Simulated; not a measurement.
## Ti2CF2 monolayer: heat capacity C_V against temperature, fitted and tested on a withheld row

System: Ti2CF2 monolayer, 1 C, 2 Ti and 2 F in the cell. Cell as run: a = 3.055, b = 3.055, c = 33.200 Å, angles 90.0, 90.0, 120.0°, 5 atoms. From the study “Ti2CF2 monolayer: from the cell to its phonons”.

Method: DFT PBE, scalar-relativistic, plane waves, PAW; PAW set soft_1. Settings shared by all rows: cutoff 420 eV, 20×20×1 k-mesh, 4×4×1 q-mesh, Methfessel-Paxton occupations, smearing width 0.2 eV, PAW set soft 1. This run has no spin polarisation, although Ti can carry a moment. Values taken over the cell's volume include its vacuum. The program's warnings: eigensolver not converged, symmetry narrowed by fft grid and vibrations at or below zero. In a sheet or slab the interpolated bending branch near Γ is rough, since the rotational sum rule isn't imposed. A phonon run warned that its eigensolver left some bands unconverged in a pass. The starting cell was built on a prototype and not taken from a measurement. These are harmonic frequencies at zero temperature: anharmonic shifts, linewidths and thermal expansion are left out.

Harmonic thermodynamic functions per atom, from the density of states. Interpolated from a 4×4×1 q mesh.

The table, with one value held back:

```tsv
temperature (K)	heat capacity C_V (J/mol-atom/K)
0	0.00
100	7.21
200	15.64
300	19.56
400	?
500	22.62
600	23.27
700	23.68
800	23.96
900	24.15
1000	24.29
```

**Question.** What heat capacity C_V should the row at temperature = 400 K hold? Fit a suitable law to the other rows.

**Law.** At high temperature the harmonic heat capacity approaches 3R as C_V = 3R (1 − Θ²/20T² + b/T⁴), a parabola in 1/T², with Θ the second-moment Debye temperature. Only rows above 0.85 × 3R are used. In symbols, C_V = c0 + c1 w + c2 w², w = 10⁴/T², with heat capacity C_V in J/mol-atom/K.

**Fit.** Least squares on 6 rows gives c0 = 24.9041, c1 = -62.7959 and c2 = 142.336.

```tsv
temperature (K)	w	computed	fit	computed − fit
500	0.04	22.62	22.620	0.000
600	0.027778	23.27	23.270	0.000
700	0.020408	23.68	23.682	-0.002
800	0.015625	23.96	23.958	0.002
900	0.012346	24.15	24.151	-0.001
1000	0.01	24.29	24.290	0.000
```

The intercept, 24.9, stands against 3R = 24.94 J/(mol K). From the linear term, Θ = √(−20 × 10⁴ c1 / c0) = 710 K.

**Prediction.** At temperature = 400 K, w = 0.0625, so the law predicts 21.535 J/mol-atom/K. The computed value is 21.53 J/mol-atom/K, within one unit of its last digit of the prediction. The row lies beyond the fitted rows, so this is an extrapolation. The miss is of the size of the rounding of the printed values.

The run (DFPT phonons, PBE, Ti2CF2, 5 atoms, k-mesh 20×20×1, cutoff 420 eV, q-mesh 4×4×1) took 31 min on 4 threads of Arm Neoverse V2, shared host.

[Logs are printed without paths, hosts, clocks, repeated set-up lines and the standing remarks that a program may print on its own settings, such as how far it seeks lower states.]

[Hosts, paths, dates, database ids (printed as entryN), source tags and the programs' standing remarks are cut or masked in the printed files.]
